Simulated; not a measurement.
# The stack of germanene under 1T-BiSCl, shifted by a third of the diagonal between two gates, part 2 of 2

How do the bands of the stack of germanene under 1T-BiSCl, shifted by a third of the diagonal follow a displacement field between two gates?

Plane-wave DFT, r2SCAN-D4, built-in PAW.

So far, gap along the path (eV): step 6 (gated layer, displacement field 3.62 V/nm) 0.0382.

## Step 7: Gated layer, displacement field -3.62 V/nm

Contents of input.yaml:

```yaml
crystal:
  lattice:
    - [3.9985697754, 0.0, 0.0]
    - [-1.9992848877, 3.4628630043, 0.0]
    - [0.0, 0.0, 43.5006694906]
  atoms:
    - { symbol: Ge, position: [0.6666666667, 0.3333333333, 0.419533773] }
    - { symbol: Ge, position: [0.3333333333, 0.6666666667, 0.4338786343] }
    - { symbol: Cl, position: [0.0, 0.0, 0.5066565352] }
    - { symbol: Bi, position: [0.3333333333, 0.6666666667, 0.5475911159] }
    - { symbol: S, position: [0.6666666667, 0.3333333333, 0.580466227] }
  periodic: [true, true, false]
  symmetry: { detect: true }
kpoints:
  mp_grid: { grid: [42, 42, 1] }
  band_path:
    path: [[0, 0, 0], [0.5, 0, 0], [0.33333333, 0.33333333, 0], [0, 0, 0]]
    npoints: 16
hamiltonian:
  xc: r2scan
  dispersion: d4
scf:
  occupations: { method: fermi_dirac, width: 0.02585 }
  convergence: { dr2_threshold: 1.0e-10 }
output:
  forces: true
  eigenvalues: true
  dos: { projected: true, e_range: [-3, 3], de: 0.01 }
  write_potential: true
  write_density: true
  volumetric_format: npy
  elf: true
external_charges:
  - { charge: 0, barrier: 10, axis: 3, height: 27.751, sigma: 0.25 }
  - { charge: 0.027693, axis: 3, height: 29.251, sigma: 0.33 }
  - { charge: 0, barrier: 10, axis: 3, height: 15.75, sigma: 0.25 }
  - { charge: -0.027693, axis: 3, height: 14.25, sigma: 0.33 }
```

The run is started by

```
dft run input.yaml --threads 4 --pin off --max-ram 12288MiB --backend cpu --events-out ev --progress --plain --runs-dir out
```

Wall time 5.4 min (4 threads of Arm Neoverse V2, shared host); peak memory 4.1 GiB.

The density of states has structure finer than the step of the table below, so its rows give means over 0.1 eV, whole bins alone (the curve runs from -3 to 1.99 eV). Peaks (eV: height): -2.74: 8.52, -2.44: 8.42, -1.98: 4.69, -1.65: 2.37, 0.74: 5.39, 1.23: 5.14, 1.77: 7.86.

The density of states by energy, zero at the Fermi level; means over each step:

```
energy (eV)  density of states (states/eV a cell)
       -2.9                                  1.71
       -2.8                                  3.63
       -2.7                                  4.98
       -2.6                                  3.22
       -2.5                                  3.89
       -2.4                                  3.02
       -2.3                                 0.881
       -2.2                                 0.994
       -2.1                                  1.35
       -2.0                                  3.14
       -1.9                                  2.53
       -1.8                                  1.37
       -1.7                                  1.48
       -1.6                                  1.91
       -1.5                                  1.58
       -1.4                                  1.50
       -1.3                                  1.46
       -1.2                                  1.45
       -1.1                                  1.47
       -1.0                                  1.55
       -0.9                                  1.77
       -0.8                                  1.45
       -0.7                                  1.25
       -0.6                                  1.09
       -0.5                                 0.950
       -0.4                                 0.609
       -0.3                                 0.424
       -0.2                                 0.351
       -0.1                                 0.425
        0.0                                 0.381
        0.1                                 0.339
        0.2                                 0.291
        0.3                                 0.295
        0.4                                 0.415
        0.5                                 0.619
        0.6                                  1.05
        0.7                                  3.26
        0.8                                  3.08
        0.9                                  2.67
        1.0                                  2.07
        1.1                                  1.56
        1.2                                  2.77
        1.3                                  3.87
        1.4                                  3.26
        1.5                                  3.13
        1.6                                  3.16
        1.7                                  3.83
        1.8                                  3.84
        1.9                                  2.38
```

There is no gap.

## Step 8: Gated layer, displacement field 5.43 V/nm

Changes to input.yaml since step 7:

```diff
@@ -34,4 +34,4 @@
   - { charge: 0, barrier: 10, axis: 3, height: 27.751, sigma: 0.25 }
-  - { charge: 0.027693, axis: 3, height: 29.251, sigma: 0.33 }
+  - { charge: -0.041539, axis: 3, height: 29.251, sigma: 0.33 }
   - { charge: 0, barrier: 10, axis: 3, height: 15.75, sigma: 0.25 }
-  - { charge: -0.027693, axis: 3, height: 14.25, sigma: 0.33 }
+  - { charge: 0.041539, axis: 3, height: 14.25, sigma: 0.33 }
```

The job ended after 5.3 min (4 threads; peak memory 4.1 GiB; 21 min of CPU time).

The gap, the smaller of path and mesh, is 0.057 eV.

## Step 9: The series together

This step: plane-wave DFT, r2SCAN-D4, built-in PAW; response to a displacement field between two gates.

The potential behind each gate is read from every run and counted from the uncharged case.

Numbers from this step:

```
electrostatic distance between the gates : 6.744 Å
geometric distance between the gates     : 15.00 Å
```

Electron's potential behind the upper gate less behind the lower, less the value without field. The step of the electron's potential energy between the gates by displacement field D/eps0:

```
displacement field D/eps0 (V/nm)  step of the electron's potential energy between the gates (eV)
                           -3.62                                                           -2.37
                           -1.81                                                           -1.19
                            0.00                                                               0
                            1.81                                                            1.20
                            3.62                                                            2.45
                            5.43                                                            3.75
```

The smaller of the gaps on the path and on the k-mesh, counted as 0 under 0.03 eV. Table of gap by displacement field D/eps0:

```
displacement field D/eps0 (V/nm)  gap (eV)
                           -3.62         0
                           -1.81         0
                            0.00         0
                            1.81         0
                            3.62    0.0382
                            5.43    0.0573
```

By hand: 5.43 V/nm over the 15.00 Å between the sheets would give 8.14 V in vacuum; the run has 3.75 V, as over 6.91 Å.

## Step 10: The same run with other settings

This step: plane-wave DFT, r2SCAN-D4, built-in PAW.

A run with a changed input: it repeats the earlier run at 1.81 V/nm with kpoints.mp_grid.grid from [42, 42, 1] to [28, 28, 1] and crystal.symmetry from detect: true to detect: false.

Changes to input.yaml since step 8:

```diff
@@ -12,5 +12,5 @@
   periodic: [true, true, false]
-  symmetry: { detect: true }
+  symmetry: { detect: false }
 kpoints:
-  mp_grid: { grid: [42, 42, 1] }
+  mp_grid: { grid: [28, 28, 1] }
   band_path:
@@ -27,3 +27,2 @@
   eigenvalues: true
-  dos: { projected: true, e_range: [-3, 3], de: 0.01 }
   write_potential: true
@@ -31,7 +30,6 @@
   volumetric_format: npy
-  elf: true
 external_charges:
   - { charge: 0, barrier: 10, axis: 3, height: 27.751, sigma: 0.25 }
-  - { charge: -0.041539, axis: 3, height: 29.251, sigma: 0.33 }
+  - { charge: -0.013846, axis: 3, height: 29.251, sigma: 0.33 }
   - { charge: 0, barrier: 10, axis: 3, height: 15.75, sigma: 0.25 }
-  - { charge: 0.041539, axis: 3, height: 14.25, sigma: 0.33 }
+  - { charge: 0.013846, axis: 3, height: 14.25, sigma: 0.33 }
```

It took 12 min on 4 threads; peak memory 7.2 GiB; 47 min of CPU time.

```
                                                                                quantity  this run  earlier run  difference
potential beyond the upper barrier and gate, less the barrier, from the Fermi level (eV)     5.140        5.141     -3.6e-4
```

Nothing in the table moves by 0.01 in its unit.

The change did no harm here.

## Step 11: The same run with other settings

An input spoilt on purpose, to show how the run answers: it repeats the earlier run at 1.81 V/nm with crystal.lattice to [[7.55620167, 0.0, -0.0], [-3.77810083, 6.5438626, 0.0], [0.0, 0.0, 82.2043505]], and scf.max_iter set to 75.

The cell differs from the one that the last finished run ended in (a 3.999 → 7.556 Å, b 3.999 → 7.556 Å, c 43.501 → 82.204 Å).

Changes to input.yaml since step 10:

```diff
@@ -2,5 +2,5 @@
   lattice:
-    - [3.9985697754, 0.0, 0.0]
-    - [-1.9992848877, 3.4628630043, 0.0]
-    - [0.0, 0.0, 43.5006694906]
+    - [7.55620167, 0.0, 0.0]
+    - [-3.77810083, 6.5438626, 0.0]
+    - [0.0, 0.0, 82.2043505]
   atoms:
@@ -12,5 +12,5 @@
   periodic: [true, true, false]
-  symmetry: { detect: false }
+  symmetry: { detect: true }
 kpoints:
-  mp_grid: { grid: [28, 28, 1] }
+  mp_grid: { grid: [42, 42, 1] }
   band_path:
@@ -24,2 +24,3 @@
   convergence: { dr2_threshold: 1.0e-10 }
+  max_iter: 75
 output:
```

The job ended after 12 s (4 threads; peak memory 1.4 GiB).

The program refused the input before any cycle.

The fault put into the input: a lattice typed in bohr.

## Step 12: Summary of results

```
gap with uncharged gates                 : none
electrostatic distance between the gates : 6.74 Å
geometric distance between the gates     : 15.0 Å
gap at 5.43 V/nm                         : 0.0573 eV
```

In words: The field opens a gap, 0.06 eV at 5.4 V/nm. The layers screen the field: the voltage is that of a vacuum gap 8.3 Å narrower than the real distance. The gates are charged sheets behind model barriers, not atoms. Gaps are the smaller of those on the path and on the mesh; band edges between these points would make them smaller still. Spin-orbit coupling is left out, which matters for the bands of elements this heavy.

[Logs are printed without paths, hosts, clocks, repeated set-up lines and the standing remarks that a program may print on its own settings, such as how far it seeks lower states.]

[Hosts, paths, dates, database ids (printed as entryN), source tags and the programs' standing remarks are cut or masked in the printed files.]

[Maps of the electrostatic potential energy from the program leave out the sawtooth potential of an applied field or a dipole correction, so their vacuum need not be flat; planar profiles and work functions include it.]
